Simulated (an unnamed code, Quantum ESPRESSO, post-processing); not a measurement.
# 1T-ZnCl2, 1 layer in a field-effect set-up, part 5 of 8

Aim: where the induced charge goes and how the bands change when 1T-ZnCl2, 1 layer is doped by a gate.

Quantum ESPRESSO 7.5; plane-wave DFT, LDA, GBRV ultrasoft pseudopotentials; geometry by the unnamed code with PAW datasets.

So far. Step 7 (SCF with pw.x: charge 0.0163 e against a gate): The run needed 13 iterations to bring the estimated error under 1e-07 Ry. Step 8 (Valence density): The density integrates to 33.984 electrons, as the 33.98 of the input ask.

### 12. Valence density

The input, g2.rho.in:

```
&inputpp
  prefix = 'g2'
  outdir = './out'
  filplot = 'g2.rho.dat'
  plot_num = 0
/
```

Run with:

```
OMP_NUM_THREADS=1 mpirun -n 4 pp.x -in g2.rho.in > g2.rho.out
```

Numbers from this step:

- electrons by integration: 33.95 e

### 13. Electrostatic potential

The vacuum level is read from the electrostatic potential (plot_num = 11), averaged over planes.

The input, g2.pot.in:

```
&inputpp
  prefix = 'g2'
  outdir = './out'
  filplot = 'g2.pot.dat'
  plot_num = 11
/
```

Run with:

```
OMP_NUM_THREADS=1 mpirun -n 4 pp.x -in g2.pot.in > g2.pot.out
```

### 14. Bands along a path: charge 0.0488 e against a gate

The input, g2.bands.in:

```
&control
  prefix = 'g2.bands'
  outdir = './out'
  pseudo_dir = './pseudo'
  calculation = 'bands'
  tefield = .true.
  dipfield = .true.
  gate = .true.
/
&system
  ibrav = 0
  nat = 3
  ntyp = 2
  ecutwfc = 40
  ecutrho = 200
  occupations = 'smearing'
  smearing = 'fd'
  degauss = 0.004
  edir = 3
  emaxpos = 0.223659
  eopreg = 0.01
  eamp = 0.0
  zgate = 0.235659
  block = .true.
  block_1 = 0.154397
  block_2 = 0.316921
  block_height = 2.0
  tot_charge = 0.0488
  nbnd = 23
/
&electrons
  conv_thr = 1e-07
  mixing_beta = 0.4
  electron_maxstep = 120
  mixing_mode = 'local-TF'
/
ATOMIC_SPECIES
  Cl  35.4500  cl_lda_v1.4.uspp.F.UPF
  Zn  65.3800  zn_lda_v1.uspp.F.UPF
CELL_PARAMETERS angstrom
  3.59403265302898 0.00000000000000 0.00000000000000
  -1.79701632651449 3.11252357955388 -0.00000000000000
  0.00000000000000 -0.00000000000000 24.61184287760000
ATOMIC_POSITIONS crystal
  Cl  0.666666666667 0.333333333333 0.444323806631
  Zn  0.000000000000 0.000000000000 0.500000176701
  Cl  0.333333333333 0.666666666667 0.555676016669
K_POINTS crystal_b
4
  0.0000000000 0.0000000000 0.0000000000 14
  0.5000000000 0.0000000000 0.0000000000 14
  0.3333333333 0.3333333333 0.0000000000 14
  0.0000000000 0.0000000000 0.0000000000 1
```

Run with:

```
cp -r out/g2.save out/g2.bands.save
cp out/g2.xml out/g2.bands.xml
OMP_NUM_THREADS=1 mpirun -n 4 pw.x -nk 4 -in g2.bands.in > g2.bands.out
```

Log:

```text
[banner, memory and clock lines left out]
Program PWSCF v.7.5 starts
[citation notice left out]

[...]
Message from routine setup:
[...]
bravais-lattice index     =            0
     lattice parameter (alat)  =       6.7917  a.u.
     unit-cell volume          =    1857.9559 (a.u.)^3
     number of atoms/cell      =            3
     number of atomic types    =            2
     number of electrons       =        33.95
     number of Kohn-Sham states=           23
     kinetic-energy cutoff     =      40.0000  Ry
     charge density cutoff     =     200.0000  Ry
     Exchange-correlation= SLA  PZ   NOGX NOGC
                           (   1   1   0   0   0   0   0)

[...]
PseudoPot. # 1 for Cl read from file:
     ./pseudo/cl_lda_v1.4.uspp.F.UPF
     Pseudo is Ultrasoft + core correction, Zval =  7.0
     Generated by new atomic code, or converted to UPF format
     Using radial grid of  909 points,  6 beta functions with:
                l(1) =   0
                l(2) =   0
                l(3) =   1
                l(4) =   1
                l(5) =   2
                l(6) =   2
     Q(r) pseudized with  8 coefficients,  rinner =    1.300   1.300   1.300
                                                       1.300   1.300

     PseudoPot. # 2 for Zn read from file:
     ./pseudo/zn_lda_v1.uspp.F.UPF
     Pseudo is Ultrasoft, Zval = 20.0
     Generated by new atomic code, or converted to UPF format
     Using radial grid of  943 points,  6 beta functions with:
                l(1) =   0
                l(2) =   0
                l(3) =   1
                l(4) =   1
                l(5) =   2
                l(6) =   2
     Q(r) pseudized with  8 coefficients,  rinner =    1.100   1.100   1.100
                                                       1.100   1.100

     atomic species   valence    mass     pseudopotential
     Cl                7.00    35.45000     Cl( 1.00)
     Zn               20.00    65.38000     Zn( 1.00)

      6 Sym. Ops. (no inversion) found

                                    s                        frac. trans.

      isym =  1     identity

 cryst.   s( 1) = (     1          0          0      )
                  (     0          1          0      )
                  (     0          0          1      )

 cart.    s( 1) = (  1.0000000  0.0000000  0.0000000 )
                  (  0.0000000  1.0000000  0.0000000 )
                  (  0.0000000  0.0000000  1.0000000 )

      isym =  2     120 deg rotation - cryst. axis [0,0,1]

 cryst.   s( 2) = (     0          1          0      )
                  (    -1         -1          0      )
                  (     0          0          1      )

 cart.    s( 2) = ( -0.5000000 -0.8660254  0.0000000 )
                  (  0.8660254 -0.5000000  0.0000000 )
                  (  0.0000000  0.0000000  1.0000000 )

      isym =  3     120 deg rotation - cryst. axis [0,0,-1]

 cryst.   s( 3) = (    -1         -1          0      )
                  (     1          0          0      )
                  (     0          0          1      )

 cart.    s( 3) = ( -0.5000000  0.8660254  0.0000000 )
                  ( -0.8660254 -0.5000000  0.0000000 )
                  (  0.0000000  0.0000000  1.0000000 )

      isym =  4     inv. 180 deg rotation - cart. axis [1,0,0]

 cryst.   s( 4) = (    -1          0          0      )
                  (     1          1          0      )
                  (     0          0          1      )

 cart.    s( 4) = ( -1.0000000  0.0000000  0.0000000 )
                  (  0.0000000  1.0000000  0.0000000 )
                  (  0.0000000  0.0000000  1.0000000 )

      isym =  5     inv. 180 deg rotation - cryst. axis [0,1,0]

 cryst.   s( 5) = (     1          1          0      )
                  (     0         -1          0      )
                  (     0          0          1      )

 cart.    s( 5) = (  0.5000000  0.8660254  0.0000000 )
                  (  0.8660254 -0.5000000  0.0000000 )
                  (  0.0000000  0.0000000  1.0000000 )

      isym =  6     inv. 180 deg rotation - cryst. axis [1,1,0]

 cryst.   s( 6) = (     0         -1          0      )
                  (    -1          0          0      )
                  (     0          0          1      )

 cart.    s( 6) = (  0.5000000 -0.8660254  0.0000000 )
                  ( -0.8660254 -0.5000000  0.0000000 )
                  (  0.0000000  0.0000000  1.0000000 )

[...]
number of k points=    43  Fermi-Dirac smearing, width (Ry)=  0.0040
[...]
Dense  grid:    88745 G-vectors     FFT dimensions: (  32,  32, 216)

     Smooth grid:    63625 G-vectors     FFT dimensions: (  27,  27, 192)

     Adding charged plate to compensate the charge of the system - add_gatefield
     see PRB 89, 245406 (2014), works only for 2D systems perpendicular to z
                                i.e. 3rd lattice vector is (0,0,c)

        prefactor of the potential in [Ha a.u.]:     0.007676
               position of the gate within cell:     0.23566
         ion-gate + gate-gate contribution to the total energy:     4.695457
                         gate-gate contribution:     0.002903

        Adding potential to prevent charge spilling into region of the gate
        Potential is linearly increased and decreased within the first/last eopreg of block_size
        block_size =  0.16252 in units of unit cell length
        block_height =  2.00000 in Ry

     The potential is recalculated from file :
     ./out/g2.bands.save/charge-density

     negative rho (up, down):  2.980E-02 0.000E+00

     Adding external electric field

     Computed dipole along edir(3) :
        Elec. dipole         -2.4408 Ry au,         -6.2039 Debye
        Ion. dipole          -2.4380 Ry au,         -6.1968 Debye
        Dipole                0.4126 Ry au,          1.0488 Debye
        Dipole field          0.0028 Ry au,

        Potential amp.       -0.2570 Ry
        Total length         46.0445 bohr

     Starting wfcs are   21 randomized atomic wfcs +    2 random wfcs

     Band Structure Calculation
     Davidson diagonalization with overlap

     Computing kpt #:     1  of    11 on this pool

     Computing kpt #:     2  of    11 on this pool

     Computing kpt #:     3  of    11 on this pool

     Computing kpt #:     4  of    11 on this pool

     Computing kpt #:     5  of    11 on this pool

     Computing kpt #:     6  of    11 on this pool

     Computing kpt #:     7  of    11 on this pool
     c_bands:  1 eigenvalues not converged

     Computing kpt #:     8  of    11 on this pool

     Computing kpt #:     9  of    11 on this pool

     Computing kpt #:    10  of    11 on this pool
     c_bands:  1 eigenvalues not converged

     Computing kpt #:    11  of    11 on this pool

     ethr =  2.95E-10,  avg # of iterations = 75.5

     End of band structure calculation

          k = 0.0000 0.0000 0.0000 (  7869 PWs)   bands (ev):

  -128.5521 -83.1987 -83.1987 -83.1978 -19.7268 -18.8886 -10.8365 -10.8365
   -10.7688 -10.4282 -10.4282  -8.7772  -6.3743  -6.1255  -6.1255  -5.6987
    -5.6987  -1.4122   0.5821   1.8772   2.2944   3.0679   3.2758

          k = 0.0357 0.0206 0.0000 (  7881 PWs)   bands (ev):

  -128.5521 -83.1987 -83.1987 -83.1978 -19.7186 -18.8854 -10.8360 -10.8344
   -10.7640 -10.4297 -10.4288  -8.7805  -6.3704  -6.1799  -6.1448  -5.7337
    -5.6967  -1.3660   0.6406   1.8914   2.3088   3.0605   3.2352

[...]
```

This step gave:

- valence top, on the run's zero: -5.691 eV
- conduction bottom, on the run's zero: -1.412 eV
- gap by band count: 4.278 eV

Band numbers count within the set of bands kept for display. Electronic bands along the path, in eV, zero at the Fermi level; v1 is the highest filled band, c1 the lowest empty one:

```csv
point,v4,v3,v2,v1,c1,c2
Γ,-0.53,-0.53,-0.11,-0.11,4.18,6.18
halfway,-1.21,-1.16,-0.53,-0.13,4.98,7.10
M,-1.69,-1.57,-0.36,-0.22,4.34,7.10
halfway,-2.17,-1.70,-0.53,-0.34,4.81,7.92
K,-2.57,-2.23,-0.53,-0.46,5.11,8.65
halfway,-1.88,-0.95,-0.56,-0.33,5.13,7.79
Γ,-0.53,-0.53,-0.11,-0.11,4.18,6.18
```

Along this path the valence top lies between Γ and M and the conduction bottom at Γ.

### 15. Induced charge

Table of planar mean by z:

z (Å), planar mean (e/Å³) and a bar from the least value:
```
        6    0.00000 #########################
        7    0.00000 #########################
        8   -0.00006 ########################
        9   -0.00055 ####################
       10   -0.00262 
       11   -0.00150 ###########
       12    0.00053 ##############################
       13   -0.00023 #######################
       14   -0.00024 #######################
       15    0.00007 ##########################
       16    0.00001 #########################
       17    0.00000 #########################
       18    0.00000 #########################
```

The running integral, electrons below z by z:

```csv
z (Å),"running integral, electrons below z (e/Å²)"
6,-6.5e-8
7,-1.6e-6
8,-2.7e-5
9,-2.7e-4
10,-0.00193
11,-0.00397
12,-0.00397
13,-0.00404
14,-0.00446
15,-0.00439
16,-0.00436
17,-0.00436
18,-0.00436
19,-0.00436
20,-0.00436
21,-0.00436
22,-0.00436
23,-0.00436
24,-0.00436
```

### 16. Self-consistent run: charge 0.0976 e against a gate

The input, g3.in:

```
&control
  prefix = 'g3'
  outdir = './out'
  pseudo_dir = './pseudo'
  calculation = 'scf'
  tprnfor = .true.
  tefield = .true.
  dipfield = .true.
  gate = .true.
/
&system
  ibrav = 0
  nat = 3
  ntyp = 2
  ecutwfc = 40
  ecutrho = 200
  occupations = 'smearing'
  smearing = 'fd'
  degauss = 0.004
  edir = 3
  emaxpos = 0.223659
  eopreg = 0.01
  eamp = 0.0
  zgate = 0.235659
  block = .true.
  block_1 = 0.154397
  block_2 = 0.316921
  block_height = 2.0
  tot_charge = 0.0976
  nbnd = 23
/
&electrons
  conv_thr = 1e-07
  mixing_beta = 0.4
  electron_maxstep = 120
  mixing_mode = 'local-TF'
  startingpot = 'file'
/
ATOMIC_SPECIES
  Cl  35.4500  cl_lda_v1.4.uspp.F.UPF
  Zn  65.3800  zn_lda_v1.uspp.F.UPF
CELL_PARAMETERS angstrom
  3.59403265302898 0.00000000000000 0.00000000000000
  -1.79701632651449 3.11252357955388 -0.00000000000000
  0.00000000000000 -0.00000000000000 24.61184287760000
ATOMIC_POSITIONS crystal
  Cl  0.666666666667 0.333333333333 0.444323806631
  Zn  0.000000000000 0.000000000000 0.500000176701
  Cl  0.333333333333 0.666666666667 0.555676016669
K_POINTS automatic
  12 12 1 0 0 0
```

Run with:

```
cp -r out/g2.save out/g3.save
OMP_NUM_THREADS=1 mpirun -n 4 pw.x -nk 4 -in g3.in > g3.out
```

Log:

```text
[banner, memory and clock lines left out]
Program PWSCF v.7.5 starts
[...]
Message from routine setup:
[...]
number of electrons       =        33.90
     number of Kohn-Sham states=           23
     kinetic-energy cutoff     =      40.0000  Ry
     charge density cutoff     =     200.0000  Ry
[...]
number of k points=    19  Fermi-Dirac smearing, width (Ry)=  0.0040
[...]
Dense  grid:    88745 G-vectors     FFT dimensions: (  32,  32, 216)
[...]
The initial density is read from file :
[...]
negative rho (up, down):  2.976E-02 0.000E+00
[...]
Starting wfcs are   21 randomized atomic wfcs +    2 random wfcs
[...]
negative rho (up, down):  2.953E-02 0.000E+00
[...]
estimated scf accuracy    <       0.04695693 Ry
[...]
negative rho (up, down):  2.991E-02 0.000E+00
[...]
estimated scf accuracy    <       0.02637366 Ry
[...]
negative rho (up, down):  3.083E-02 0.000E+00
[...]
estimated scf accuracy    <       0.00416945 Ry
[...]
negative rho (up, down):  3.083E-02 0.000E+00
[...]
estimated scf accuracy    <       0.00091315 Ry
[...]
negative rho (up, down):  3.025E-02 0.000E+00
[...]
estimated scf accuracy    <       0.00030484 Ry
[...]
negative rho (up, down):  2.995E-02 0.000E+00
[...]
estimated scf accuracy    <       0.00012881 Ry
[...]
negative rho (up, down):  2.950E-02 0.000E+00
[...]
estimated scf accuracy    <       0.00009298 Ry
[...]
negative rho (up, down):  2.940E-02 0.000E+00
[...]
estimated scf accuracy    <       0.00006413 Ry
[...]
negative rho (up, down):  2.999E-02 0.000E+00
[...]
estimated scf accuracy    <       0.00004081 Ry
[...]
negative rho (up, down):  2.950E-02 0.000E+00
[...]
estimated scf accuracy    <       0.00002795 Ry
[...]
negative rho (up, down):  2.968E-02 0.000E+00
[...]
estimated scf accuracy    <       0.00000409 Ry
[...]
negative rho (up, down):  2.984E-02 0.000E+00
[...]
estimated scf accuracy    <       0.00000118 Ry
[...]
negative rho (up, down):  2.985E-02 0.000E+00
[...]
Total length         46.0445 bohr
[...]
estimated scf accuracy    <       0.00000010 Ry
[...]
negative rho (up, down):  2.985E-02 0.000E+00
[...]
Computed dipole along edir(3) :
[...]
Dipole                0.8273 Ry au,          2.1027 Debye
        Dipole field          0.0056 Ry au,
        Potential amp.       -0.5153 Ry
        Total length         46.0445 bohr
[...]
the Fermi energy is    -5.9371 ev
!    total energy              =    -519.85879473 Ry
     estimated scf accuracy    <       0.00000004 Ry
     smearing contrib. (-TS)   =      -0.00128192 Ry
     internal energy E=F+TS    =    -519.85751280 Ry
[...]
one-electron contribution =   -2528.66380287 Ry
     hartree contribution      =    1259.42374901 Ry
     xc contribution           =     -60.24062638 Ry
     ewald contribution        =     800.21601134 Ry
     electric field correction =       0.00462896 Ry
     gate field correction     =       9.40252713 Ry
     convergence has been achieved in  14 iterations
     negative rho (up, down):  2.985E-02 0.000E+00
[...]
Total force =     0.030006     Total SCF correction =     0.000698
[...]
```

Read from the output:

```
Fermi energy : -5.937 eV
```

### 17. Density by pp.x

The input, g3.rho.in:

```
&inputpp
  prefix = 'g3'
  outdir = './out'
  filplot = 'g3.rho.dat'
  plot_num = 0
/
```

Run with:

```
OMP_NUM_THREADS=1 mpirun -n 4 pp.x -in g3.rho.in > g3.rho.out
```

Numbers from this step:

```
electrons by integration : 33.90 e
```

### 18. Potential by pp.x

The input, g3.pot.in:

```
&inputpp
  prefix = 'g3'
  outdir = './out'
  filplot = 'g3.pot.dat'
  plot_num = 11
/
```

Run with:

```
OMP_NUM_THREADS=1 mpirun -n 4 pp.x -in g3.pot.in > g3.pot.out
```

Each curve counts from the Fermi level of its own run.

The runs together. Potential energy against z:

```csv
z (Å),1.5×10¹³ holes per cm² (eV),4.4×10¹³ holes per cm² (eV),8.7×10¹³ holes per cm² (eV)
0,7.88,7.90,7.88
1,7.88,7.90,7.88
2,7.88,7.90,7.88
3,7.88,7.90,7.88
4,29.3,29.4,29.3
5,35.1,35.1,35.1
6,36.2,38.5,41.9
7,35.9,37.7,40.3
8,8.47,9.69,11.5
9,8.16,8.86,9.88
10,6.23,6.50,6.85
11,-9.32,-9.23,-9.16
12,-3.54,-3.47,-3.42
13,-1.28,-1.26,-1.27
14,-4.13,-4.12,-4.15
15,7.40,7.42,7.40
16,7.86,7.88,7.86
17,7.88,7.90,7.88
18,7.88,7.90,7.88
19,7.88,7.90,7.88
20,7.88,7.90,7.88
21,7.88,7.90,7.88
22,7.88,7.90,7.88
23,7.88,7.90,7.88
24,7.88,7.90,7.88
```

[end of part 5 of 8]

[Logs are printed without paths, hosts, clocks, repeated set-up lines and the standing remarks that a program may print on its own settings, such as how far it seeks lower states.]

[Hosts, paths, dates, database ids (printed as entryN), source tags and the programs' standing remarks are cut or masked in the printed files.]

[Maps of the electrostatic potential energy from the unnamed code leave out the sawtooth potential of an applied field or a dipole correction, so their vacuum need not be flat; planar profiles and work functions include it.]
